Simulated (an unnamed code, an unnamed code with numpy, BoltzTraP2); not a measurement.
# Strain and the band edges of Sr2SeO (invented, alpha-NaFeO2 type), part 2 of 2

What does a small strain do to the gap and valleys of Sr2SeO (invented, alpha-NaFeO2 type)? The cell was relaxed beforehand at this level; its volume lies 4.4 % under that of the starting entry.

unnamed code; DFT PBEsol, scalar-relativistic, plane waves, PAW.

So far. Step 5 (Strained cell: uniform, -0.5 %): The pressure is 0.96 GPa.

### Step 8. Strained cell: along z, +0.5 % (continued)

From the run's Fermi level; bands 1 to 21 are filled. Levels at the listed points:

```csv
k1,k2,k3,band 19 (eV),band 20 (eV),band 21 (eV),band 22 (eV),band 23 (eV),band 24 (eV)
0,0.5,0.5,-2.763,-2.075,-1.482,0.8836,4.155,4.231
0.5,0,0.5,-2.763,-2.075,-1.482,0.8836,4.155,4.231
0.5,0.5,0,-2.763,-2.075,-1.482,0.8836,4.155,4.231
0,0,0,-1.768,-0.8836,-0.8836,1.323,3.25,3.274
0,0,0,-1.768,-0.8836,-0.8836,1.323,3.25,3.274
```

### Step 9. Strained cell: along z, -0.5 %

The same strain reversed: the difference of the two runs gives the linear term.

The cell differs from the one that the last finished run ended in (a 7.057 → 6.995 Å, b 7.057 → 6.995 Å, c 7.057 → 6.995 Å, α 32.6 → 32.9°, β 32.6 → 32.9°, γ 32.6 → 32.9°).

The input, input.yaml:

```yaml
crystal:
  lattice:
    - [1.9824907714, 1.1445917475, 6.6092942809]
    - [-1.9824907714, 1.1445917475, 6.6092942809]
    - [0.0, -2.2891829941, 6.6092943668]
  atoms:
    - { symbol: O, position: [1.0, 0.0, 0.0] }
    - { symbol: Se, position: [0.5, 0.5, 0.5] }
    - { symbol: Sr, position: [0.2634526532, 0.2634526532, 0.2634526532] }
    - { symbol: Sr, position: [0.7365473468, 0.7365473468, 0.7365473468] }
kpoints:
  mp_grid: { grid: [6, 6, 6] }
hamiltonian:
  xc: pbesol
scf:
  occupations: { method: gaussian, width: 0.01 }
  n_extra_bands: 8
output:
  forces: true
  stress: true
  eigenvalues: true
  eigenstates:
    kpoints:
      - [0.0, 0.5, 0.5]
      - [0.5, 0.0, 0.5]
      - [0.5, 0.5, 0.0]
      - [0.0, 0.0, 0.0]
      - [0.0, 0.0, 0.0]
  write_potential: true
  volumetric_format: npy
relax:
  adjacent_minimum: "off"
  f_tol: 0.002
  max_steps: 30
```

Run with:

```
$ dft run input.yaml --threads 2 --pin off --max-ram 5120MiB --backend cpu --events-out ev --progress --plain --runs-dir out
```

Numbers of over 12 decimals in the logs are rounded to 6 here.

Log:

```text
[...]
Crystal: 4 atoms, lattice volume = 89.985 Å³
Basis set: ecut = 420 eV, 1775 PW (Γ), FFT grids on a1−a2, a2, −a2+a3, exchange–correlation on 54×96×54 points (8 copies of the dense FFT grid, shifted against one another)
Bands: 29, of which v1, the nominal top of the filled ones, is band 21 counted from 1 (20 counted from 0)
Symmetry: 12 space group operations
[...]
--- Relaxed structure (3 steps of the walk, 2 accepted, 0 SCFs on fresh bases) ---
  F+E_penalty+E_count = -12976.06580967 eV   max|allowed force component| = 2.014e-5 eV/Å
  atoms:
    - { symbol: O, position: [1.0, -1.1102230246251565e-16, 5.551115123125783e-17] }
    - { symbol: Se, position: [0.5, 0.5, 0.5] }
    - { symbol: Sr, position: [0.263524, 0.263524, 0.263524] }
    - { symbol: Sr, position: [0.736476, 0.736476, 0.736476] }
[key lines of the parts left out:]
SCF converged after 6 iterations
Free energy (F): -12976.065810 eV
Fermi energy:    9.131647 eV
P = ⅓ Tr σ = 0.3231 GPa (3.231 kbar)
```

It took 6.7 s on 2 threads of Arm Neoverse V2, shared host; peak memory 0.39 GiB; 13 s of CPU time.

From the run's Fermi level; bands 1 to 21 are filled. Levels at the listed points:

```csv
k1,k2,k3,band 19 (eV),band 20 (eV),band 21 (eV),band 22 (eV),band 23 (eV),band 24 (eV)
0,0.5,0.5,-2.727,-2.045,-1.488,0.8911,4.227,4.307
0.5,0,0.5,-2.727,-2.045,-1.488,0.8911,4.227,4.307
0.5,0.5,0,-2.727,-2.045,-1.488,0.8911,4.227,4.307
0,0,0,-1.724,-0.8911,-0.8911,1.425,3.263,3.263
0,0,0,-1.724,-0.8911,-0.8911,1.425,3.263,3.263
```

### Step 10. Deformation potentials

Levels of different cells share no zero. Differences between bands need none; single edges are taken against a deep semicore band.

This step: DFT PBEsol, scalar-relativistic, plane waves, PAW (unnamed code with numpy post-processing).

Numbers from this step:

| Property | Result |
| --- | --- |
| modulus for uniform scaling (Voigt) | 61.3 GPa |
| conduction volume potential | 2.028 eV, from the deepest semicore band |
| valence volume potential | -0.678 eV, from the deepest semicore band |
| longitudinal constants | 96.1, 96.1, 109.7 GPa, along x, y and z of the run's Cartesian frame, ions relaxed |
| effective acoustic potentials | 2.19, 2.83 eV, electrons and holes, as the scattering model takes them: the volume part, with a shear part where a uniaxial potential or b and d were obtained; below cubic symmetry the r.m.s. over the strain directions that were run, each counted once |
| bulk modulus | 61.2 GPa |
| volume deformation potential of the gap | 2.705 eV, dE_gap/dlnV |
| pressure coefficient of the gap | -45.3 meV/GPa |

Central differences at +-0.005; hydro per unit volume strain; mean over a degenerate set; potential at the nuclei: smooth potential under a Gaussian of 0.2 Å, mean over atoms; neither reference gives absolute potentials. Deformation, by row:

```csv
strain,band,point,kx (Å⁻¹),ky (Å⁻¹),kz (Å⁻¹),"dE/d(strain), from the electrostatic potential at the nuclei (eV)",the same from the deepest semicore band (eV),lowest branch less the mean (eV),highest branch less the mean (eV)
hydro,conduction,F,0.792,0.457,-0.315,-,2.028,-,-
hydro,conduction,Γ,0,0,0,-,-4.397,-,-
hydro,valence,Γ,0,0,0,-,-0.678,0,0
xx,conduction,F,0.792,0.457,-0.315,-,3.679,-,-
xx,conduction,F,0,-0.915,-0.315,-,1.115,-,-
xx,conduction,Γ,0,0,0,-,-2.086,-,-
xx,valence,Γ,0,0,0,-,-1.966,-2.907,2.907
zz,conduction,F,0.792,0.457,-0.315,-,0.423,-,-
zz,conduction,Γ,0,0,0,-,-9.05,-,-
zz,valence,Γ,0,0,0,-,1.931,0,0
```

One per cent more volume, by uniform scaling, moves the gap of 1.78 eV by +27 meV.

### Step 11. Outcome

| Property | Result |
| --- | --- |
| modulus for uniform scaling (Voigt) | 61.3 GPa |
| conduction volume potential | 2.028 eV, from the deepest semicore band |
| valence volume potential | -0.678 eV, from the deepest semicore band |
| longitudinal constants | 96.1, 96.1, 109.7 GPa, along x, y and z of the run's Cartesian frame, ions relaxed |
| effective acoustic potentials | 2.19, 2.83 eV, electrons and holes, as the scattering model takes them: the volume part, with a shear part where a uniaxial potential or b and d were obtained; below cubic symmetry the r.m.s. over the strain directions that were run, each counted once |
| bulk modulus | 61.2 GPa |
| volume deformation potential of the gap | 2.705 eV, dE_gap/dlnV |
| pressure coefficient of the gap | -45.3 meV/GPa |

**Reading.** The gap changes by 2.71 eV per unit of uniform volume strain, and by -45 meV per GPa of hydrostatic pressure. Uniform shrinking of the cell narrows the gap. Differences between bands need no reference. Shifts of a single edge depend on the reference, and the one used here is not absolute. Spin–orbit coupling is left out, which can shift and split bands of the heavier elements. The structure was built on a prototype and is not known to exist; its stability against other structures was not tested. Heavy hole masses rest on level differences of a few meV, which the changing plane-wave count disturbs at this cutoff; they can be off by a quarter.

[Launcher and loader lines and one remark on files are left out of these logs.]

[Logs are printed without paths, hosts, clocks, repeated set-up lines and the standing remarks that a program may print on its own settings, such as how far it seeks lower states.]

[Hosts, paths, dates, database ids (printed as entryN), source tags and the programs' standing remarks are cut or masked in the printed files.]
